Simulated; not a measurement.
# SrHfO3 (model cell, started as cubic perovskite with Hf in the octahedra): a soft mode frozen in, part 2 of 3

Which phase does SrHfO3 (model cell, started as cubic perovskite with Hf in the octahedra) fall into along its unstable mode, and how much energy does it gain?

DFT LDA, scalar-relativistic, plane waves, PAW; PAW set soft_1.

So far, highest frequency on the path or at a solved wavevector (cm⁻¹): step 2 (response at finite wavevector) 893. Also lowest frequency on the path (cm⁻¹): step 2 -187.

The structure was built from a prototype and need not be the compound's stable phase.

## 4. The mode frozen in, largest atomic shift 0.45 Å

The atoms are moved along the unstable eigenvector, the largest shift by 0.45 Å, with the cell fixed.

The input, input.yaml:

```yaml
crystal:
  lattice:
    - [4.0685590772, 4.0685590772, 0.0]
    - [4.0685590772, 0.0, 4.0685590772]
    - [4.0685590772, 0.0, -4.0685590772]
  atoms:
    - { symbol: Sr, position: [0.0, 0.0, 0.0] }
    - { symbol: Sr, position: [0.0, 0.5, 0.5] }
    - { symbol: Hf, position: [0.5, 0.25, 0.75] }
    - { symbol: Hf, position: [0.5, 0.75, 0.25] }
    - { symbol: O, position: [0.5782090282, -0.0782090282, -0.0782090282] }
    - { symbol: O, position: [0.4217909718, 0.5782090282, 0.5782090282] }
    - { symbol: O, position: [0.0, 0.4608954859, 0.0391045141] }
    - { symbol: O, position: [0.0, 0.0391045141, 0.4608954859] }
    - { symbol: O, position: [0.5, 0.0391045141, 0.4608954859] }
    - { symbol: O, position: [0.5, 0.4608954859, 0.0391045141] }
kpoints:
  mp_grid: { grid: [6, 6, 6] }
hamiltonian:
  xc: lda
  pseudopotentials: { kind: paw, paw: { folder: soft_1 }, xc_functional: pbe }
scf:
  occupations: { method: gaussian, width: 0.02 }
output:
  forces: true
  stress: true
  eigenvalues: true
```

The run is started by

```console
dft run input.yaml --threads 8 --pin off --max-ram 16384MiB --backend cpu --events-out ev --progress --plain --runs-dir out
```

Numbers of over 12 decimals in the logs are rounded to 6 here.

The program printed:

```text
[...]
Crystal: 10 atoms, lattice volume = 134.695 Å³
Basis set: ecut = 420 eV, 2685 PW (Γ)
Bands: 65, of which v1, the nominal top of the filled ones, is band 54 counted from 1 (53 counted from 0)
Symmetry: 8 space group operations
[...]
k-points: 46 of 216
[...]
k-point 0: bands = [... 50 lower, 10.0400, 10.0631, 10.0885, 10.1696, 14.1435, 14.3220, 14.3888, 15.2265, ... 5 higher]
  k-point 1: bands = [... 50 lower, 9.8723, 9.9868, 10.0302, 10.0485, 14.4395, 14.6124, 14.6648, 15.6031, ... 5 higher]
  k-point 2: bands = [... 50 lower, 9.6111, 9.8682, 9.9436, 9.9669, 15.1567, 15.2545, 15.3433, 16.3645, ... 5 higher]
  k-point 45: bands = [... 50 lower, 9.5061, 9.5684, 9.7818, 10.0134, 15.1851, 15.8934, 16.3055, 16.5511, ... 5 higher]
[key lines of the parts left out:]
SCF converged after 10 iterations
Free energy (F): -41194.756829 eV
Fermi energy:    12.170740 eV
P = ⅓ Tr σ = -3.7075 GPa (-37.075 kbar)
```

Wall time 4.3 s (8 threads of Arm Neoverse V2, shared host); peak memory 0.83 GiB; 32 s of CPU time.

This step gave:

* pressure: -3.708 GPa
* gap on the k-mesh: 3.946 eV
* energy from the undistorted cell: -41.05 meV/atom

The energy, extrapolated to zero smearing, is -41.05 meV/atom against the undistorted cell.

The run ends at a pressure of -3.71 GPa, with forces up to 0.40 eV/Å.

## 5. Energy along the mode, all amplitudes (two of the runs are shown above)

An imaginary frequency means negative curvature, so the energy should fall and then rise again as anharmonic terms take over.

Numbers from this step:

- depth at the lowest point sampled: 41.05 meV/atom
- largest atomic shift at that point: 0.45 Å

The energy from the parent by largest atomic shift:

| largest atomic shift (Å) | energy from the parent (meV/atom) |
| --- | --- |
| 0.000 | 0 |
| 0.040 | -0.655 |
| 0.080 | -2.58 |
| 0.140 | -7.63 |
| 0.220 | -17.3 |
| 0.320 | -30.9 |
| 0.450 | -41.0 |
| 0.600 | -20.1 |

Displacement at unit largest shift by atom:

| atom | x (Å) | y (Å) | z (Å) | size |
| --- | --- | --- | --- | --- |
| Sr1 | 0.000 | 0.000 | 0.000 | 0.000 |
| Sr2 | 0.000 | 0.000 | 0.000 | 0.000 |
| Hf3 | 0.000 | 0.000 | 0.000 | 0.000 |
| Hf4 | 0.000 | 0.000 | 0.000 | 0.000 |
| O5 | -0.707 | 0.707 | 0.000 | 1.000 |
| O6 | 0.707 | -0.707 | 0.000 | 1.000 |
| O7 | 0.000 | 0.000 | -0.707 | 0.707 |
| O8 | 0.000 | 0.000 | 0.707 | 0.707 |
| O9 | 0.000 | 0.000 | 0.707 | 0.707 |
| O10 | 0.000 | 0.000 | -0.707 | 0.707 |

The lowest of the steps tried is at 0.45 Å, 41.0 meV/atom below the parent; the bottom of the well need not coincide with a step.

## 6. Relaxing from the distorted cell

Starting from the lowest point found, all atoms and the cell are let go, so that strain and other modes of the same symmetry can join in.

Edit input.yaml of step 4 so:

```diff
@@ -22,3 +22,3 @@
 scf:
-  occupations: { method: gaussian, width: 0.02 }
+  occupations: { method: fixed }
 output:
@@ -27 +27,6 @@
   eigenvalues: true
+relax:
+  adjacent_minimum: "off"
+  f_tol: 0.002
+  max_steps: 120
+  cell: { stress_tol: 0.03 }
```

The program printed:

```text
[...]
Crystal: 10 atoms, lattice volume = 134.695 Å³
Basis set: ecut = 420 eV, 2685 PW (Γ)
Bands: 65, of which v1, the nominal top of the filled ones, is band 54 counted from 1 (53 counted from 0)
Symmetry: 8 space group operations
[...]
k-points: 46 of 216
[...]
SCF iter   1: F=—  HF=-41197.422146 eV  |F-HF|=—  |Δ(HF+E_count)|=         —  Δρ=9.17e-2  dr2=9.26e0  ethr=3.10e-3  ⟨swp⟩=5.1  Hψ=10260  notcnv=0  defer=350
[...]
SCF iter  10: F=-41194.756829 eV  HF=-41194.756829 eV  |F-HF|=1.06e-8  |Δ(HF+E_count)|=   6.63e-7  Δρ=6.61e-6  dr2=5.34e-8  ethr=9.26e-11  ⟨swp⟩=15.6  Hψ=20929  notcnv=0
SCF 1 converged in 10 iterations: F = -41194.756829 eV  dr2 = 5.34e-8
[...]
relax step   1: F+E_penalty+E_count = -41194.75682907 eV  Δ(F+E_penalty+E_count) = +0.000e0 eV  max|allowed force component| = 2.812e-1 eV/Å  Δτ_max = 0.0000 Å  P = -3.708 GPa  Ω = 134.695 Å³  (10 SCF iters, dr2 threshold 1.00e-7 eV, accepted)
Crystal: 10 atoms, lattice volume = 129.921 Å³
Basis set: ecut = 420 eV, 2589 PW (Γ)
[...]
iter 1 solved again at ethr=1.32e-4 eV; its pass at ethr=3.10e-3 eV (dr2=1.42e-1 eV) is discarded
[...]
SCF iter   7: F=-41194.820783 eV  HF=-41194.820783 eV  |F-HF|=7.29e-7  |Δ(HF+E_count)|=   5.51e-7  Δρ=2.37e-5  dr2=5.21e-7  ethr=9.26e-10  ⟨swp⟩=14.8  Hψ=20280  notcnv=0
SCF 2 converged in 7 iterations: F = -41194.820783 eV  dr2 = 5.21e-7
[...]
relax step   2: F+E_penalty+E_count = -41194.82078274 eV  Δ(F+E_penalty+E_count) = -6.395e-2 eV  max|allowed force component| = 2.671e-1 eV/Å  Δτ_max = 0.1009 Å  P = +2.423 GPa  Ω = 129.921 Å³  energy of the carried Pulay correction = +1.506e-2 eV  (7 SCF iters, dr2 threshold 1.00e-6 eV, accepted)
Crystal: 10 atoms, lattice volume = 130.914 Å³
Basis set: ecut = 420 eV, 2637 PW (Γ)
[...]
SCF iter   7: F=-41194.849615 eV  HF=-41194.849615 eV  |F-HF|=1.63e-7  |Δ(HF+E_count)|=   2.06e-7  Δρ=1.45e-5  dr2=2.24e-7  ethr=9.26e-10  ⟨swp⟩=13.5  Hψ=17543  notcnv=0
SCF 3 converged in 7 iterations: F = -41194.849615 eV  dr2 = 2.24e-7
relax step   3: F+E_penalty+E_count = -41194.84961461 eV  Δ(F+E_penalty+E_count) = -2.883e-2 eV  max|allowed force component| = 8.814e-2 eV/Å  Δτ_max = 0.0549 Å  P = +0.824 GPa  Ω = 130.914 Å³  energy of the carried Pulay correction = +1.188e-2 eV  (7 SCF iters, dr2 threshold 1.00e-6 eV, accepted)
[...]
relax step   4: F+E_penalty+E_count = -41194.85341332 eV  Δ(F+E_penalty+E_count) = -3.799e-3 eV  max|allowed force component| = 2.806e-2 eV/Å  Δτ_max = 0.0141 Å  P = +0.100 GPa  Ω = 131.436 Å³  energy of the carried Pulay correction = +1.022e-2 eV  (6 SCF iters, dr2 threshold 1.00e-6 eV, accepted)
[...]
relax step   5: F+E_penalty+E_count = -41194.85410086 eV  Δ(F+E_penalty+E_count) = -6.875e-4 eV  max|allowed force component| = 8.010e-3 eV/Å  Δτ_max = 0.0085 Å  P = +0.032 GPa  Ω = 131.383 Å³  energy of the carried Pulay correction = +1.039e-2 eV  (6 SCF iters, dr2 threshold 1.48e-7 eV, accepted)
[...]
relax step   6: F+E_penalty+E_count = -41194.85406026 eV  Δ(F+E_penalty+E_count) = +4.060e-5 eV  max|allowed force component| = 1.489e-3 eV/Å  Δτ_max = 0.0020 Å  P = -0.025 GPa  Ω = 131.438 Å³  energy of the carried Pulay correction = +1.022e-2 eV  (4 SCF iters, dr2 threshold 1.43e-7 eV, accepted)
[...]
relax step   7: F+E_penalty+E_count = -41194.85412084 eV  Δ(F+E_penalty+E_count) = -6.058e-5 eV  max|allowed force component| = 4.534e-5 eV/Å  Δτ_max = 0.0003 Å  P = -0.000 GPa  Ω = 131.419 Å³  energy of the carried Pulay correction = +1.028e-2 eV  (4 SCF iters, dr2 threshold 3.43e-9 eV, accepted)
[...]
relax step   8: F+E_penalty+E_count = -41194.84522358 eV  Δ(F+E_penalty+E_count) = +8.897e-3 eV  max|allowed force component| = 3.545e-4 eV/Å  Δτ_max = 0.0000 Å  P = -0.118 GPa  Ω = 131.419 Å³  stress off target by 1.45e-1 GPa  SCF on the basis re-selected at this cell (its energy is not comparable with the rows above)  (7 SCF iters)
[...]
relax step   9: F+E_penalty+E_count = -41194.84553653 eV  Δ(F+E_penalty+E_count) = -3.130e-4 eV  max|allowed force component| = 2.495e-4 eV/Å  Δτ_max = 0.0005 Å  P = +0.000 GPa  Ω = 131.332 Å³  energy of the carried Pulay correction = +2.770e-4 eV  (4 SCF iters, dr2 threshold 5.24e-8 eV, accepted)
[...]
SCF iter   1: F=—  HF=-41194.845270 eV  |F-HF|=—  |Δ(HF+E_count)|=         —  Δρ=8.55e-6  dr2=4.36e-8  ethr=1.04e-6  ⟨swp⟩=3.8  Hψ=18645  notcnv=0  defer=414
eigensolver tolerance schedule: the retry pair's looser diagonalisation over-reported the residual by 25657.68 of it (diagonalisation noise at an unbounded share of the residual, at the tolerance the schedule requests for it); recorded, not acted on — ethr = c·dr2/N_el stays at c = 1.0e-1
[...]
SCF iter   2: F=—  HF=-41194.845268 eV  |F-HF|=—  |Δ(HF+E_count)|=   2.55e-6  Δρ=5.78e-6  dr2=3.45e-8  ethr=4.03e-11  ⟨swp⟩=4.1  Hψ=8941  notcnv=0  defer=407
[...]
SCF iter   7: F=-41194.845268 eV  HF=-41194.845268 eV  |F-HF|=0.00e0  |Δ(HF+E_count)|=  1.46e-11  Δρ=2.01e-8  dr2=5.35e-13  ethr=1.00e-12  ⟨swp⟩=4.0  Hψ=11658  notcnv=0
SCF 10 converged in 7 iterations: F = -41194.845268 eV  dr2 = 5.35e-13
relax step  10: F+E_penalty+E_count = -41194.84526762 eV  Δ(F+E_penalty+E_count) = +2.689e-4 eV  max|allowed force component| = 2.485e-4 eV/Å  Δτ_max = 0.0000 Å  P = -0.002 GPa  Ω = 131.332 Å³  stress off target by 4.85e-3 GPa  SCF on the basis re-selected at this cell (its energy is not comparable with the rows above)  (7 SCF iters)
[...]
SCF converged after 7 iterations
Free energy (F): -41194.845268 eV
[...]
Internal energy: -41194.845268 eV  (E = F + TS)
E sigma→0 (E₀):  -41194.845268 eV
Fermi energy:    10.526460 eV
[...]
--- Forces (eV/Å), atoms counted from 1 ---
  atom   1  Sr    -0.00024848     0.00024848     0.00000000
  atom   2  Sr     0.00024848    -0.00024848     0.00000000
  atom   3  Hf    -0.00000000     0.00000000     0.00000000
  atom   4  Hf    -0.00000000    -0.00000000    -0.00000000
  atom   5  O     -0.00023251     0.00023251     0.00000000
  atom   6  O      0.00023251    -0.00023251    -0.00000000
  atom   7  O      0.00000000     0.00000000    -0.00007692
  atom   8  O     -0.00000000     0.00000000     0.00007692
  atom   9  O     -0.00000000     0.00000000     0.00007692
  atom  10  O      0.00000000     0.00000000    -0.00007692
  max |Σ_I F_I| component: 4.34e-19 eV/Å
--- Stress (GPa, compression-positive) ---
       -0.001815      -0.003040       0.000000
       -0.003040      -0.001815      -0.000000
        0.000000      -0.000000      -0.001134
  P = ⅓ Tr σ = -0.0016 GPa (-0.016 kbar)
--- Band table (eV; the first three rows and the last of 46) ---
  k-point 0: bands = [... 50 lower, 10.2700, 10.3491, 10.4619, 10.5265, 14.4817, 14.7775, 14.8916, 15.7423, ... 7 higher]
  k-point 1: bands = [... 50 lower, 10.2210, 10.2715, 10.3482, 10.3779, 14.7756, 15.0730, 15.1548, 16.0912, ... 7 higher]
  k-point 2: bands = [... 50 lower, 10.0111, 10.1215, 10.2906, 10.3395, 15.5016, 15.7216, 15.8114, 16.7792, ... 7 higher]
  k-point 45: bands = [... 50 lower, 9.8628, 9.9098, 10.1427, 10.3453, 15.6249, 16.2615, 16.6252, 16.9513, ... 7 higher]
--- Relaxed structure (8 steps of the walk, 8 accepted, 2 SCFs on fresh bases) ---
  F+E_penalty+E_count = -41194.84526762 eV   max|allowed force component| = 2.485e-4 eV/Å   (the final SCF, on the basis selected at the relaxed cell)
  cell:  # Å, volume = 131.3319 Å³
    - [4.036960, 4.036960, 0.0]
    - [4.047013, -0.010052, 4.009347]
    - [4.047013, -0.010052, -4.009347]
  atoms:
    - { symbol: Sr, position: [-0.010717, 0.010717, 0.010717] }
    - { symbol: Sr, position: [0.010717, 0.489283, 0.489283] }
    - { symbol: Hf, position: [0.500000, 0.250000, 0.750000] }
    - { symbol: Hf, position: [0.500000, 0.750000, 0.250000] }
    - { symbol: O, position: [0.583028, -0.083028, -0.083028] }
    - { symbol: O, position: [0.416972, 0.583028, 0.583028] }
    - { symbol: O, position: [0.0, 0.454258, 0.045742] }
    - { symbol: O, position: [0.0, 0.045742, 0.454258] }
    - { symbol: O, position: [0.500000, 0.045742, 0.454258] }
    - { symbol: O, position: [0.500000, 0.454258, 0.045742] }
```

Elapsed: 37 s, on 8 threads; peak memory 0.86 GiB; 4.7 min of CPU time.

Relaxation path:

| step | energy less that of the first step (eV) | largest force component (eV/Å) | pressure (GPa) | volume (Å³) |
| --- | --- | --- | --- | --- |
| 1 | 0.0000 | 0.2812 | -3.71 | 134.70 |
| 2 | -0.0640 | 0.2671 | 2.42 | 129.92 |
| 3 | -0.0928 | 0.0881 | 0.82 | 130.91 |
| 4 | -0.0966 | 0.0281 | 0.10 | 131.44 |
| 5 | -0.0973 | 0.0080 | 0.03 | 131.38 |
| 6 | -0.0972 | 0.0015 | -0.03 | 131.44 |
| 7 | -0.0973 | 0.0000 | 0.00 | 131.42 |
| 8* | -0.0884 | 0.0004 | -0.12 | 131.42 |
| 9 | -0.0887 | 0.0003 | 0.00 | 131.33 |
| 10* | -0.0884 | 0.0002 | 0.00 | 131.33 |

Relaxation steps marked * repeat the geometry before them on a plane-wave basis chosen anew for their cell, so energy and pressure can jump there.

Forces are held to the 8 operations that the run works with; a distortion that breaks them can't arise in this run.

| conventional cell, symmetrised | before | after | change |
| --- | --- | --- | --- |
| a (Å) | 5.754 | 5.709 | -0.8 % |
| b (Å) | 8.137 | 8.019 | -1.5 % |
| c (Å) | 5.754 | 5.738 | -0.3 % |
| volume (Å³/atom) | 13.47 | 13.13 | -2.5 % |

The atoms that moved most (Å, as changes of fractional coordinates times the final cell):

| atom | dx | dy | dz | length |
| --- | --- | --- | --- | --- |
| Sr2 | -0.043 | 0.043 | 0.000 | 0.061 |
| Sr1 | 0.043 | -0.043 | 0.000 | 0.061 |
| O8 | 0.000 | 0.000 | 0.053 | 0.053 |
| O7 | 0.000 | 0.000 | -0.053 | 0.053 |
| O9 | 0.000 | 0.000 | 0.053 | 0.053 |
| O10 | 0.000 | 0.000 | -0.053 | 0.053 |
| O6 | 0.020 | -0.020 | 0.000 | 0.028 |
| O5 | -0.020 | 0.020 | 0.000 | 0.028 |

Numbers from this step:

```
pressure          : -0.001588 GPa
gap on the k-mesh : 3.955 eV
volume per atom   : 13.13 Å³
```

The distorted start has space group Imma; the relaxation ends in Imma.

## 7. The new phase in its own primitive cell

The relaxed structure is symmetrised, reduced to its primitive cell and relaxed tightly, as its phonons need.

input.yaml, the sections that differ from step 6:

```yaml
crystal:
  lattice:
    - [-2.8545621022, 4.0093474045, 2.8687781587]
    - [2.8545621022, -4.0093474045, 2.8687781587]
    - [2.8545621022, 4.0093474045, -2.8687781587]
  atoms:
    - { symbol: Sr, position: [0.7607165294, 0.0107165294, 0.75] }
    - { symbol: Sr, position: [0.2392834706, 0.9892834706, 0.25] }
    - { symbol: Hf, position: [0.5, 0.5, 0.0] }
    - { symbol: Hf, position: [0.0, 0.5, 0.5] }
    - { symbol: O, position: [0.6669720712, 0.4169720712, 0.25] }
    - { symbol: O, position: [0.3330279288, 0.5830279288, 0.75] }
    - { symbol: O, position: [0.7957420254, 0.0, 0.2957420254] }
    - { symbol: O, position: [0.2042579746, 0.0, 0.7042579746] }
    - { symbol: O, position: [0.2042579746, 0.5, 0.2042579746] }
    - { symbol: O, position: [0.7957420254, 0.5, 0.7957420254] }
relax:
  adjacent_minimum: "off"
  f_tol: 0.001
  max_steps: 60
  cell: { stress_tol: 0.01 }
# kpoints, hamiltonian, scf, output: as in step 6
```

The program printed:

```text
[...]
Crystal: 10 atoms, lattice volume = 131.332 Å³
Basis set: ecut = 420 eV, 2637 PW (Γ)
Bands: 65, of which v1, the nominal top of the filled ones, is band 54 counted from 1 (53 counted from 0)
Symmetry: 8 space group operations
[...]
k-points: 46 of 216
[...]
- { symbol: Hf, position: [0.5, 0.5, 0.0] }
    - { symbol: Hf, position: [0.0, 0.5, 0.5] }
    - { symbol: O, position: [0.6669720712, 0.4169720712, 0.25] }
    - { symbol: O, position: [0.3330279288, 0.583028, 0.750000] }
    - { symbol: O, position: [0.7957420254, 5.551115123125783e-17, 0.295742] }
    - { symbol: O, position: [0.204258, 5.551115123125783e-17, 0.7042579746] }
    - { symbol: O, position: [0.204258, 0.5, 0.2042579746] }
    - { symbol: O, position: [0.7957420254, 0.500000, 0.795742] }
[key lines of the parts left out:]
SCF converged after 9 iterations
Free energy (F): -41194.845268 eV
Fermi energy:    10.526460 eV
P = ⅓ Tr σ = -0.0016 GPa (-0.016 kbar)
```

The job ended after 9.6 s (8 threads; peak memory 0.84 GiB).

Little changed from the start: no atom moved by 0.005 Å and no cell edge by 0.1 %.

Numbers from this step:

| Item | Value |
| --- | --- |
| pressure | -0.001585 GPa |
| direct gap on mesh | 3.955 eV |

The largest force component left is 0.35 meV/Å and the pressure is -0.002 GPa, within the tolerances set. The cell now holds 13.13 Å³/atom.

[end of part 2 of 3]

[Logs are printed without paths, hosts, clocks, repeated set-up lines and the standing remarks that a program may print on its own settings, such as how far it seeks lower states.]

[Hosts, paths, dates, database ids (printed as entryN), source tags and the programs' standing remarks are cut or masked in the printed files.]
